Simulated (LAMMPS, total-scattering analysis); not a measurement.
# Co35Al65 at several temperatures, unlabelled

Co35Al65 (Co 35.0, Al 65.0 atom %) was run from a melt by classical molecular dynamics (LAMMPS) with the EAM Co-Al potential (Vailhe and Farkas, J. Mater. Res. 12, 2559 (1997)), 600 atoms, and sampled at 300, 1090 and 1580 K. The totals are in Faber–Ziman form. Below 4 Å⁻¹ the partials are summed on the cell's own reciprocal vectors (from 0.30 Å⁻¹) and folded with a Gaussian of σ = 0.07 Å⁻¹; above it they are transforms of g(r) out to 10.5 Å, tapered over the last 40 %. X-rays take neutral-atom form factors, neutrons coherent lengths (Co 2.49, Al 3.449 fm). G(r) = 4πrρ₀[g(r) − 1] carries the resolution of a Lorch-windowed transform up to 25 Å⁻¹. The patterns are simulated, not measured. An empirical potential describes the real material only near what it was fitted to; melting points and liquid densities can be off by several percent.

neutron S(Q):

```
Q (Å⁻¹)     A     B     C
   1.00  0.02  0.04  0.05
   1.25  0.01  0.03  0.05
   1.50  0.01  0.04  0.07
   1.75  0.02  0.08  0.13
   2.00  0.10  0.21  0.30
   2.25  0.36  0.50  0.62
   2.50  0.65  0.88  1.03
   2.75  1.70  1.90  1.77
   3.00  3.15  2.35  1.97
   3.25  1.62  1.36  1.31
   3.50  0.65  0.78  0.86
   3.75  0.42  0.63  0.72
   4.00  0.47  0.64  0.71
   4.25  0.54  0.69  0.76
   4.50  0.72  0.84  0.87
   4.75  1.05  1.02  0.98
   5.00  1.31  1.16  1.09
   5.25  1.33  1.19  1.15
   5.50  1.22  1.17  1.15
   5.75  1.14  1.11  1.09
   6.00  1.05  1.01  1.01
   6.25  0.86  0.92  0.95
   6.50  0.74  0.88  0.92
   6.75  0.80  0.90  0.93
   7.00  0.91  0.95  0.95
   7.25  1.02  1.00  0.98
   7.50  1.11  1.04  1.02
   7.75  1.15  1.06  1.04
   8.00  1.11  1.05  1.04
```

Maxima of the neutron G(r), r in Å (Å⁻²): A: 2.61 (4.5), 4.54 (1.4), 6.66 (1.2), 8.77 (0.8); B: 2.63 (3.0), 4.77 (1.0), 6.85 (0.6), 9.01 (0.4); C: 2.61 (2.3), 4.84 (0.7), 6.96 (0.3), 9.27 (0.2).

**Question.** Match A to C with the temperatures and say which state each is in.

The highest of the first maxima of G(r) sinks as thermal motion grows: A 4.55, B 2.98, C 2.29. The oscillations beyond 6 Å have r.m.s. A 0.61, B 0.34, C 0.16 Å⁻².

| pattern | T (K) | state | density (g/cm³) | largest m.s.d. (Å²) | Q6 |
| --- | --- | --- | --- | --- | --- |
| A | 300 | rigid | 4.476 | 0.33 | 0.04 |
| B | 1090 | liquid | 4.190 | 10.25 | 0.03 |
| C | 1580 | liquid | 3.983 | 33.87 | 0.03 |

Q6 is the global bond-order parameter: in a liquid or glass it falls as one over the root of the number of bonds (a few hundredths in 600 atoms, up to 0.15 in 64), and in a crystal it lies between about 0.1 and 0.65 by structure.

Measured cost of a run of the study that this comes from (LAMMPS, dynamics of 35031 steps in all, Al13Co7, 600 atoms): 42 s on 1 thread of Intel Xeon Platinum 8259CL at 2.50GHz (Skylake/Cascade Lake), shared host.

[Logs are printed without paths, hosts, clocks, repeated set-up lines and the standing remarks that a program may print on its own settings, such as how far it seeks lower states.]
